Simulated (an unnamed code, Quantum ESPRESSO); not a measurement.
# Clamped biaxial stiffness, residual stress and third-order constant of a hypothetical 1T-SnO₂ monolayer

## What is wanted

A strained membrane or an epitaxial stack stores elastic energy, and a design needs to know how much and how far a harmonic law can be trusted. The membrane here is a hypothetical 1T-SnO₂ monolayer, built on a known structure type and relaxed; it isn't known to exist free-standing. Four computed energies, at zero strain and three other equal-biaxial strains, are to give its in-plane stiffness, residual stress and third-order constant. The fitted laws must then predict a fifth energy, at 3 % tension, which was kept out of the fit.

## Energy law

Without shear, the harmonic energy per unit area is

$$u=\tfrac12 C_{11}\epsilon_1^2+C_{12}\epsilon_1\epsilon_2+\tfrac12 C_{22}\epsilon_2^2 .$$

A hexagonal sheet has $C_{11}=C_{22}$. With $\epsilon_1=\epsilon_2=\epsilon$ this becomes

$$u=K\epsilon^2,\qquad K=C_{11}+C_{12}.$$

If the reference cell carries a residual stress $\sigma_0$ along both axes, the energy of a cell of area $A$ gains $2A\sigma_0\epsilon$. Keeping one anharmonic term and dropping all higher ones gives

$$\Delta E=a\epsilon+b\epsilon^2+c\epsilon^3,\qquad K=\frac bA,\qquad \sigma_0=\frac{a}{2A}.$$

Division by the strain leaves

$$Y=\frac{\Delta E}{\epsilon}=a+b\epsilon+c\epsilon^2 .$$

At $\pm h$ this reads $Y_\pm=a\pm bh+ch^2$. The difference and the mean of the two are

$$b=\frac{Y_+-Y_-}{2h},\qquad a_2=\frac{Y_++Y_-}{2}=a+ch^2 .$$

Here $a_2$ is the linear coefficient of the parabola through the three middle energies. Subtracting it from $Y_4=a+b\epsilon_4+c\epsilon_4^2$ isolates the cubic coefficient:

$$c=\frac{Y_4-a_2-b\epsilon_4}{\epsilon_4^2-h^2}.$$

The minimum obeys $a+2b\epsilon+3c\epsilon^2=0$. Close to the reference cell the last term is negligible, so $\epsilon_0=-a/2b$, and therefore $\sigma_0=-K\epsilon_0$.

| quantity | symbol | value | unit | origin |
| --- | --- | --- | --- | --- |
| area of the unstrained cell | $A$ | 9.020 | Å² | computed [1] |
| strain step | $h$ | 1.5 | % | setting of the series |
| strain of the outer fitted row | $\epsilon_4$ | −3 | % | setting of the series |
| strain of the withheld run | $\epsilon^*$ | 3 | % | setting of the series |
| energy of the cell at −1.5 % less that at zero strain | $E_-$ | 31.51 | meV | computed [2] |
| energy of the cell at 1.5 % less that at zero strain | $E_+$ | 22.99 | meV | computed [2] |
| energy of the cell at −3 % less that at zero strain | $E_4$ | 125.31 | meV | computed [2] |

[1] Computed: unnamed code, plane-wave DFT, PBE, unnamed-code PAW.

[2] Computed: Quantum ESPRESSO 7.5, plane-wave DFT, PBE, GBRV ultrasoft pseudopotentials.

Constants: $e$ = 1.6022×10⁻¹⁹ C.

The cell and the atomic heights come from a relaxation with one code, the energies from another. In each energy run the in-plane lattice was scaled and the heights were held.

## Working

Strains are in per cent. The three quotients are

$$Y_-=\frac{31.51}{-1.500}=-21.01\ \text{meV per \%}$$

$$Y_+=\frac{22.99}{1.500}=15.33\ \text{meV per \%}$$

$$Y_4=\frac{125.31}{-3.000}=-41.77\ \text{meV per \%}$$

The middle pair gives

$$b=\frac{15.33+21.01}{2\times1.500}=12.11\ \text{meV per \%}^2$$

$$a_2=\frac{15.33-21.01}{2}=-2.840\ \text{meV per \%}$$

The outer energy supplies the cubic coefficient, which then corrects the linear one:

$$c=\frac{-41.77+2.840+12.11\times3.000}{3.000^2-1.500^2}=\frac{-2.600}{6.750}=-0.385\ \text{meV per \%}^3$$

$$a=-2.840+0.385\times1.500^2=-1.974\ \text{meV per \%}$$

For the stiffness, $10^{-3}$ converts meV to eV, $10^4$ converts per cent squared to pure strain squared, and $10^{20}$ converts Å⁻² to m⁻²:

$$K=\frac{12.11\times10^{-3}\times10^4}{9.020}\times1.6022\times10^{-19}\times10^{20}=215.1\ \text{N/m}$$

The strain of least energy is

$$\epsilon_0=\frac{1.974}{2\times12.11}=0.082\ \%$$

The residual stress $-K\epsilon_0$ is then roughly $-0.18$ N/m. The minus sign means compression: the cell would expand slightly if released.

With strain as a pure number, the third-order constant relative to the stiffness is

$$\frac{100c}{b}=\frac{100\times(-0.385)}{12.11}=-3.18$$

Apart from the small linear term, $\Delta E\approx AK\epsilon^2(1-3.18\,\epsilon)$. The cubic coefficient per unit area is roughly $-7\times10^2$ N/m. Its sign says that the bonds soften when stretched.

This constant belongs to linear strain. In the finite strain $\eta=\epsilon+\epsilon^2/2$, the harmonic term $K\eta^2$ already contains $K\epsilon^3$, so the corresponding ratio is lower by one, about $-4.2$.

At 3 % tension the parabola and the cubic law predict

$$E^*_2=-2.840\times3.000+12.11\times3.000^2=100.5\ \text{meV}$$

$$E^*_3=-1.974\times3.000+12.11\times3.000^2-0.385\times3.000^3=92.67\ \text{meV}$$

| quantity | by hand | reference | unit | hand value less reference |
| --- | --- | --- | --- | --- |
| energy at 3 %, cubic law | 92.67 | 93.53 (a) | meV | −0.86 (−0.9 %) |
| energy at 3 %, parabola | 100.5 | 93.53 (a) | meV | +7.0 (+7.5 %) |

(a) Full calculation of the withheld strain, by Quantum ESPRESSO 7.5, plane-wave DFT, PBE, GBRV ultrasoft pseudopotentials.

## What the withheld energy tests

The reference is a calculation with the same code, functional and held heights. It tests the polynomial, not PBE or the clamping.

The parabola is 7.0 meV too high because it lacks the negative cubic term. The cubic law is 0.86 meV too low. Since $\epsilon_4=-2h$ and $\epsilon^*=2h$, inserting the coefficients reduces its prediction to

$$E^*_3=4(E_++E_-)-E_4 .$$

Every odd power of strain satisfies this relation exactly. A fifth-order term would therefore pass unseen, and the small miss doesn't by itself confirm $c$.

A quartic term $d\epsilon^4$ adds $8dh^4-16dh^4=-8dh^4$ to the prediction but $16dh^4$ to the true energy. The miss is $-24dh^4$, which points to a positive $d$. The same term shifts the fitted $b$ by $dh^2$ and $c$ by $-2dh$. If it causes the whole miss, $b$ is too large by about 0.1 % and $c$ too negative by about 6 %.

Numerical scatter is a possible rival, though only a conjecture. The relation weights the zero-strain energy by six and those at $\pm h$ by four, so independent errors of about 0.1 meV per run would produce a miss of this size.

## Answer and its doubt

The stiffness of 215.1 N/m is a clamped value, and a statically loaded membrane will be softer. Threefold symmetry fixes the in-plane atomic positions, but the oxygen planes can move by a height $z$. To second order,

$$\Delta E=AK\epsilon^2+g\epsilon z+\tfrac12kz^2 ,$$

where $g$ is the coupling and $k$ the restoring constant. Minimising over $z$ gives $z=-g\epsilon/k$ and

$$K_{\text{relaxed}}=K-\frac{g^2}{2kA}.$$

The energies at held heights give neither $g$ nor $k$, so they don't fix the size of the drop.

The residual stress shouldn't be used as a material property. It shows that the relaxed cell isn't quite at the minimum of the second calculation with these heights. The relaxation itself reports a compressive stress only about a tenth as large. Taken at face value, that leaves most of the residual stress to differences between the two calculations, among them the treatment of the atomic cores. The relaxation did warn of a loose threshold for its stress, so this division is rough.

For energies up to 3 % strain at held heights, the cubic law is adequate and the parabola is not. Conversion of $K$ to GPa would require a conventional thickness.

## What would improve it

The first need is to relax the oxygen heights at every strain, starting from a cell and heights relaxed with the code that supplies the energies. Including the 3 % energy in the fit would then determine a quartic term. A uniaxial series would separate $C_{11}$ from $C_{12}$, which equal-biaxial strain cannot do.

## The limiting input

The limiting inputs are $E_+$ and $E_-$, because they were taken at held heights. Substitution of $Y_\pm$ gives

$$K=\frac{E_++E_-}{2Ah^2},$$

so if relaxation lowers their sum by 10 %, the stiffness falls by 10 %.

The PBE lattice is the next concern. Half the curvature of the energy is $b+3c\epsilon$, so the stiffness changes by roughly 10 % for each 1 % of strain. PBE commonly makes oxide lattices about 1 % too long, which would make the computed sheet too soft by roughly 10 %. This error opposes that of the held heights, but nothing here shows that the two cancel.

Wall times in the study that this comes from, which may hold more runs than are used here (PBE, SnO2, k-mesh 12×12×1), on shared hosts:

| program | run | atoms | cutoff | hardware | wall time |
| --- | --- | --- | --- | --- | --- |
| unnamed code | cell relaxation | 3 | 420 eV | 2 threads of Intel Xeon Platinum 8488C (Sapphire Rapids) | 8.8 s |
